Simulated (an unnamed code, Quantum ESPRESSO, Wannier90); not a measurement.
# Ballistic channels from Wannier functions: straight Zr chain, spacing 2.42 Å, part 4 of 6

How many channels does the wire offer, and does a small Wannier basis get them right? The wire: straight Zr chain, spacing 2.42 Å.

Quantum ESPRESSO 7.5 and Wannier90 3.1.0; plane-wave DFT, PBE, GBRV ultrasoft pseudopotentials; cross-check by the unnamed code with PAW datasets.

So far. Step 2 (SCF with pw.x): The run needed 15 iterations to bring the estimated error under 1e-07 Ry. Step 6 (Localisation, bands and conductance, with dis_win_max − …): The outer window must hold at least num_wann states at every k: widen it, with enough bands computed to fill it.

## (9) Wannier functions and transport

Level of this step: maximally localised Wannier functions and ballistic conductance; plane-wave DFT, PBE, GBRV ultrasoft pseudopotentials (Wannier90).

After disentangling and localising, transport_mode = bulk builds principal layers from hoppings within dist_cutoff and counts open channels.

File wan.win:

```
num_wann = 9
num_bands = 35
num_iter = 200
num_print_cycles = 20
conv_tol = 1e-8
conv_window = 5
guiding_centres = true
dis_num_iter = 1500
dis_conv_tol = 1e-8
dis_win_min = -11.8757
dis_win_max = 19.1243
dis_froz_max = 0.6243
search_shells = 120
fermi_energy = -0.8757

transport = true
transport_mode = bulk
one_dim_axis = z
dist_cutoff = 16.83
dist_cutoff_mode = one_dim
tran_win_min = -4.0
tran_win_max = 2.0
tran_energy_step = 0.02

bands_plot = true
bands_num_points = 96
begin kpoint_path
G 0.0 0.0 0.0 Z 0.0 0.0 0.5
end kpoint_path

begin projections
Zr:s;p;d
end projections

begin unit_cell_cart
ang
  8.0000000000 0.0000000000 0.0000000000
  0.0000000000 8.0000000000 0.0000000000
  0.0000000000 0.0000000000 2.4180000000
end unit_cell_cart

begin atoms_frac
  Zr 0.0000000000 0.0000000000 0.0000000000
end atoms_frac

mp_grid = 1 1 14
begin kpoints
  0.0 0.0 0.0000000000
  0.0 0.0 0.0714285714
  0.0 0.0 0.1428571429
  0.0 0.0 0.2142857143
  0.0 0.0 0.2857142857
  0.0 0.0 0.3571428571
  0.0 0.0 0.4285714286
  0.0 0.0 0.5000000000
  0.0 0.0 0.5714285714
  0.0 0.0 0.6428571429
  0.0 0.0 0.7142857143
  0.0 0.0 0.7857142857
  0.0 0.0 0.8571428571
  0.0 0.0 0.9285714286
end kpoints
```

The run is started by

```
$ OMP_NUM_THREADS=1 wannier90.x wan > wan.run.log
```

Log:

```text
[banner, memory and clock lines left out]
+---------------------------------------------------+
             |                                                   |
             |                   WANNIER90                       |
             |                                                   |
             +---------------------------------------------------+
             |                                                   |
             |        Welcome to the Maximally-Localized         |
             |        Generalized Wannier Functions code         |
             |                             |
             |                                                   |
             |                                                   |
             |  Wannier90 Developer Group:                       |
             |    Giovanni Pizzi    (EPFL)                       |
             |    Valerio Vitale    (Cambridge)                  |
             |    David Vanderbilt  (Rutgers University)         |
             |    Nicola Marzari    (EPFL)                       |
             |    Ivo Souza         (Universidad del Pais Vasco) |
             |    Arash A. Mostofi  (Imperial College London)    |
             |    Jonathan R. Yates (University of Oxford)       |
             |                                                   |
             |  For the full list of Wannier90 3.x authors,      |
             |  please check the code documentation and the      |
             |  README on the GitHub page of the code            |
             |                                                   |
             |                                                   |
             |                                                   |
             |  [ref] "Wannier90 as a community code:            |
             |        new features and applications",            |
             |        165902 (2020).                             |
             |            |
             |                                                   |
             |  in any publications arising from the use of      |
             |                                                   |
             |  [ref] "Maximally Localized Generalised Wannier   |
             |         Functions for Composite Energy Bands"     |
             |         N. Marzari and D. Vanderbilt              |
             |         Phys. Rev. B 56 12847 (1997)              |
             |                                                   |
             |  [ref] "Maximally Localized Wannier Functions     |
             |         for Entangled Energy Bands"               |
             |         I. Souza, N. Marzari and D. Vanderbilt    |
             |         Phys. Rev. B 65 035109 (2001)             |
             |                                                   |
             |                                                   |
             | Copyright (c) 1996-2020                           |
             |        The Wannier90 Developer Group and          |
             |        individual contributors                    |
             |                                                   |
             |      Release: 3.1.0        5th March    2020      |
             |                                                   |
             | This program is free software; you can            |
             | redistribute it and/or modify it under the terms  |
             | of the GNU General Public License as published by |
             | the Free Software Foundation; either version 2 of |
             | the License, or (at your option) any later version|
             |                                                   |
             | This program is distributed in the hope that it   |
             | will be useful, but WITHOUT ANY WARRANTY; without |
             | even the implied warranty of MERCHANTABILITY or   |
             | FITNESS FOR A PARTICULAR PURPOSE. See the GNU     |
             | General Public License for more details.          |
             |                                                   |
             | You should have received a copy of the GNU General|
             | Public License along with this program; if not,   |
             | write to the Free Software Foundation, Inc.,      |
             | 675 Mass Ave, Cambridge, MA 02139, USA.           |
             |                                                   |
             +---------------------------------------------------+
             +---------------------------------------------------+

 ******************************************************************************
 * -> Using CODATA 2006 constant values                                       *
 *    (                      *
 * -> Using Bohr value from CODATA                                            *
 ******************************************************************************

 Running in serial (with parallel executable)

                                    ------
                                    SYSTEM
                                    ------

                              Lattice Vectors (Ang)
                    a_1     8.000000   0.000000   0.000000
                    a_2     0.000000   8.000000   0.000000
                    a_3     0.000000   0.000000   2.418000

                   Unit Cell Volume:     154.75200  (Ang^3)

                        Reciprocal-Space Vectors (Ang^-1)
                    b_1     0.785398   0.000000   0.000000
                    b_2     0.000000   0.785398   0.000000
                    b_3     0.000000   0.000000   2.598505

 *----------------------------------------------------------------------------*
 |   Site       Fractional Coordinate          Cartesian Coordinate (Ang)     |
 +----------------------------------------------------------------------------+
 | Zr   1   0.00000   0.00000   0.00000   |    0.00000   0.00000   0.00000    |
 *----------------------------------------------------------------------------*
                                ------------
                                K-POINT GRID
                                ------------

             Grid size =  1 x  1 x 14      Total points =   14

 *---------------------------------- MAIN ------------------------------------*
 |  Number of Wannier Functions               :                 9             |
 |  Number of Objective Wannier Functions     :                 9             |
 |  Number of input Bloch states              :                35             |
 |  Output verbosity (1=low, 5=high)          :                 1             |
[...]
Delta: O_D=  0.5156036E-02 O_OD= -0.8655849E-01 O_TOT= -0.8140246E-01 <-- DLTA
 Cycle:     40
[...]
Sum of centres and spreads ( -0.967812, -0.846009,  0.004531 )    16.34926285

     40    -0.932E-02     0.2852693280       16.3492628491       4.91  <-- CONV
        O_D=      0.0354175 O_OD=      3.5215483 O_TOT=     16.3492628 <-- SPRD
 Delta: O_D= -0.1875061E-02 O_OD= -0.7440281E-02 O_TOT= -0.9315342E-02 <-- DLTA
 Cycle:     60
[...]
Sum of centres and spreads ( -1.143769, -1.078621,  0.004433 )    15.42422277

     60    -0.270E-01     0.4226078814       15.4242227767       4.93  <-- CONV
        O_D=      0.0345643 O_OD=      2.5973613 O_TOT=     15.4242228 <-- SPRD
 Delta: O_D=  0.4644389E-02 O_OD= -0.3164893E-01 O_TOT= -0.2700454E-01 <-- DLTA
 Cycle:     80
[...]
Sum of centres and spreads ( -1.168390, -1.096971,  0.004522 )    15.32645250

     80    -0.159E-02     0.1021299318       15.3264525047       4.95  <-- CONV
        O_D=      0.0301618 O_OD=      2.5039935 O_TOT=     15.3264525 <-- SPRD
 Delta: O_D= -0.2387833E-04 O_OD= -0.1561816E-02 O_TOT= -0.1585695E-02 <-- DLTA
 Cycle:    100
[...]
Sum of centres and spreads ( -1.171891, -1.098261,  0.004531 )    15.31145364

    100    -0.223E-03     0.0452237935       15.3114536470       4.97  <-- CONV
        O_D=      0.0305519 O_OD=      2.4886046 O_TOT=     15.3114536 <-- SPRD
 Delta: O_D=  0.6387736E-05 O_OD= -0.2289649E-03 O_TOT= -0.2225772E-03 <-- DLTA

 Writing checkpoint file wan.chk... done

 Cycle:    120
[...]
Sum of centres and spreads ( -1.171950, -1.098156,  0.004532 )    15.30949674

    120    -0.729E-04     0.0198896507       15.3094967395       4.99  <-- CONV
        O_D=      0.0306999 O_OD=      2.4864997 O_TOT=     15.3094967 <-- SPRD
 Delta: O_D=  0.1784563E-04 O_OD= -0.9078550E-04 O_TOT= -0.7293987E-04 <-- DLTA
 Cycle:    140
[...]
Sum of centres and spreads ( -1.172349, -1.098446,  0.004533 )    15.30911214

    140    -0.814E-05     0.0076969772       15.3091121378       5.02  <-- CONV
        O_D=      0.0307134 O_OD=      2.4861016 O_TOT=     15.3091121 <-- SPRD
 Delta: O_D= -0.2452054E-05 O_OD= -0.5688307E-05 O_TOT= -0.8140360E-05 <-- DLTA
 Cycle:    160
[...]
Sum of centres and spreads ( -1.172361, -1.098383,  0.004534 )    15.30900273

    160    -0.279E-05     0.0047824370       15.3090027331       5.04  <-- CONV
        O_D=      0.0307306 O_OD=      2.4859750 O_TOT=     15.3090027 <-- SPRD
 Delta: O_D=  0.2055772E-05 O_OD= -0.4849753E-05 O_TOT= -0.2793980E-05 <-- DLTA
 Cycle:    180
[...]
Sum of centres and spreads ( -1.172329, -1.098281,  0.004534 )    15.30896676

    180    -0.223E-05     0.0034434109       15.3089667634       5.06  <-- CONV
        O_D=      0.0307386 O_OD=      2.4859310 O_TOT=     15.3089668 <-- SPRD
 Delta: O_D=  0.1061164E-06 O_OD= -0.2337447E-05 O_TOT= -0.2231330E-05 <-- DLTA
 Cycle:    200
[...]
Sum of centres and spreads ( -1.172412, -1.098308,  0.004534 )    15.30895059

    200    -0.493E-06     0.0019203661       15.3089505908       5.08  <-- CONV
        O_D=      0.0307414 O_OD=      2.4859121 O_TOT=     15.3089506 <-- SPRD
 Delta: O_D= -0.9155203E-06 O_OD=  0.4221468E-06 O_TOT= -0.4933735E-06 <-- DLTA

 Writing checkpoint file wan.chk... done

 Final State
[...]
WF centre and spread    2  ( -1.720091, -1.553606, -1.204840 )     1.84259475
  WF centre and spread    3  (  1.313751,  0.095928,  0.000336 )     1.82056673
  WF centre and spread    4  (  0.139739,  1.265224,  0.000586 )     1.81131463
  WF centre and spread    5  ( -1.164782,  0.340480,  0.002052 )     1.76480014
  WF centre and spread    6  (  0.032780,  0.014268, -0.000243 )     1.34156057
  WF centre and spread    7  (  0.013454,  0.020385, -0.000251 )     1.34553559
  WF centre and spread    8  (  0.266055, -1.228362,  0.002173 )     1.76973849
  WF centre and spread    9  ( -0.045096, -0.060660,  0.000296 )     1.37732985
  Sum of centres and spreads ( -1.172412, -1.098308,  0.004534 )    15.30895059

         Spreads (Ang^2)       Omega I      =    12.792297126
        ================       Omega D      =     0.030741380
                               Omega OD     =     2.485912085
    Final Spread (Ang^2)       Omega Total  =    15.308950591

 Writing checkpoint file wan.chk... done

 *---------------------------------------------------------------------------*
 |                               PLOTTING                                    |
 *---------------------------------------------------------------------------*

 Translated centres
    translation centre in fractional coordinate:  0.000000  0.000000  0.000000
  WF centre     1  ( -0.008223,  0.008034,  1.204426 )
  WF centre     2  ( -1.720091, -1.553606, -1.204840 )
  WF centre     3  (  1.313751,  0.095928,  0.000336 )
  WF centre     4  (  0.139739,  1.265224,  0.000586 )
  WF centre     5  ( -1.164782,  0.340480,  0.002052 )
  WF centre     6  (  0.032780,  0.014268, -0.000243 )
  WF centre     7  (  0.013454,  0.020385, -0.000251 )
  WF centre     8  (  0.266055, -1.228362,  0.002173 )
  WF centre     9  ( -0.045096, -0.060660,  0.000296 )

 Calculating interpolated band-structure

 *---------------------------------------------------------------------------*
 |                              TRANSPORT                                    |
 *---------------------------------------------------------------------------*

 Calculation of Quantum Conductance and DoS: bulk mode

 Maximum imaginary part of the real-space Hamiltonian:     0.088126

     Maximum real part of the real-space Hamiltonian at each lattice point
            Lattice point R           Max |H_ij(R)|
                  -8                     0.000000
                  -7                     0.002257
                  -6                     0.004549
                  -5                     0.006128
                  -4                     0.013270
                  -3                     0.098379
                  -2                     0.248979
                  -1                     2.092092
                   0                     6.005274
                   1                     2.092092
                   2                     0.248979
                   3                     0.098379
                   4                     0.013270
                   5                     0.006128
                   6                     0.004549
                   7                     0.002257
                   8                     0.000000

 Number of unit cells inside the principal layer:     7
 Number of Wannier Functions inside the principal layer:    63

 Calculating quantum conductance and density of states... done

 All done: wannier90 exiting
[key lines of the parts left out:]
|  Fermi energy (eV)                         :            -0.876             |
```

Read from the output:

```
lead channels at the Fermi level, one spin                                        : 5.998
total spread                                                                      : 15.31 Å²
gauge-invariant spread                                                            : 12.79 Å²
largest misfit to plane-wave levels between mesh points, inside the frozen window : 0.05044 eV
```

Per spin. Table of quantum conductance of the perfect wire, open channels by energy, zero at the Fermi level:

| energy (eV) | quantum conductance of the perfect wire, open channels |
| --- | --- |
| -2.400 | 4.0e-8 |
| -2.200 | 1.000 |
| -2.000 | 1 |
| -1.800 | 3.00 |
| -1.600 | 3 |
| -1.400 | 3.03 |
| -1.200 | 4 |
| -1.020 | 4 |
| -0.800 | 4 |
| -0.600 | 4 |
| -0.400 | 4 |
| -0.200 | 4 |
| 0.000 | 6.00 |
| 0.200 | 6 |
| 0.400 | 6 |
| 0.600 | 6 |
| 0.800 | 6 |
| 1.000 | 6 |
| 1.200 | 6 |
| 1.400 | 6 |
| 1.600 | 6.00 |
| 1.800 | 4 |
| 2.000 | 4 |

Wannier functions:

| no. | x (Å) | y (Å) | z (Å) | spread (Å²) |
| --- | --- | --- | --- | --- |
| 1 | -0.008223 | 0.008034 | 1.204 | 2.236 |
| 2 | -1.72 | -1.554 | -1.205 | 1.843 |
| 3 | 1.314 | 0.09593 | 3.36e-4 | 1.821 |
| 4 | 0.1397 | 1.265 | 5.86e-4 | 1.811 |
| 5 | -1.165 | 0.3405 | 0.002052 | 1.765 |
| 6 | 0.03278 | 0.01427 | -2.43e-4 | 1.342 |
| 7 | 0.01345 | 0.02039 | -2.51e-4 | 1.346 |
| 8 | 0.2661 | -1.228 | 0.002173 | 1.77 |
| 9 | -0.0451 | -0.06066 | 2.96e-4 | 1.377 |

Electronic bands along the path, in eV, zero at the Fermi level; # counts the bands kept:

| point | #1 | #2 | #3 | #4 | #5 | #6 |
| --- | --- | --- | --- | --- | --- | --- |
| Γ | -2.22 | -1.40 | -0.13 | -0.01 | 1.62 | 1.70 |
| halfway | -0.08 | 0.22 | 0.23 | 0.96 | 1.05 | 3.14 |
| Z | -1.95 | -1.95 | 2.53 | 2.61 | 3.39 | 5.35 |

The electronic bands as a text plot (rows in eV, shown from -2.2 to 8.0 only):

```
    7.8 |                                            *****
    7.4 |                                         *****
    6.9 |                                     ******
    6.5 |*******                           ******
    6.1 |      *******                ********      ***
    5.7 |           ***********************    *****   *******
    5.2 |               **************      ***               ***
    4.8 |                                  *
    4.4 |                                **
    4.0 |                              **
    3.5 |                             *                        **
    3.1 |                           **                     ****
    2.7 |                          *                    *********
    2.2 |                        **               **********
    1.8 |********               *            ********
    1.4 |    ***************  **       ******  ****
    1.0 |                   ************    ***
    0.5 |               ************     ***
    0.1 |******************         *****
   -0.3 |****          **        ****   ***
   -0.7 |           ***    ******          ****
   -1.2 |   ********  *****                    ****
   -1.6 |***     *****                             *******
   -2.0 |********                                         *******
         Γ                                                      Z
```

Bands and channels are those of the Wannier model: bands that were not projected, and all outside the frozen window, are missing or only approximate.

Disentanglement stopped at its cap on iterations, so these spreads are not final.

At least 1 of the functions sits far from every atom, off the bonds: the outer window has let in states of the vacuum, so the basis is not the atomic one that was projected.

## (10) Neighbour list from wannier90 -pp, with dis_froz_max − E_F = -2.0

How much does a setting matter? One run is repeated with a change.

wan_w.win is the input of step 9 with these lines changed:

```diff
@@ -11,3 +11,3 @@
 dis_win_max = 19.1243
-dis_froz_max = 0.6243
+dis_froz_max = -2.8757
 search_shells = 120
```

The run is started by

```
$ OMP_NUM_THREADS=1 wannier90.x -pp wan_w > wan_w.pp.log
```

## (11) Overlaps and projections

The follow-up step for that run.

File wan_w.p2w.in:

```
&inputpp
  prefix = 'nscf'
  outdir = './out'
  seedname = 'wan_w'
  write_mmn = .true.
  write_amn = .true.
  write_unk = .false.
/
```

The run is started by

```
$ OMP_NUM_THREADS=1 mpirun -n 4 pw2wannier90.x -in wan_w.p2w.in > wan_w.p2w.out
```

(Part 4 of 6 ends here.)

[Logs are printed without paths, hosts, clocks, repeated set-up lines and the standing remarks that a program may print on its own settings, such as how far it seeks lower states.]

[Hosts, paths, dates, database ids (printed as entryN), source tags and the programs' standing remarks are cut or masked in the printed files.]

[Maps of the electrostatic potential energy from the unnamed code leave out the sawtooth potential of an applied field or a dipole correction, so their vacuum need not be flat; planar profiles and work functions include it.]
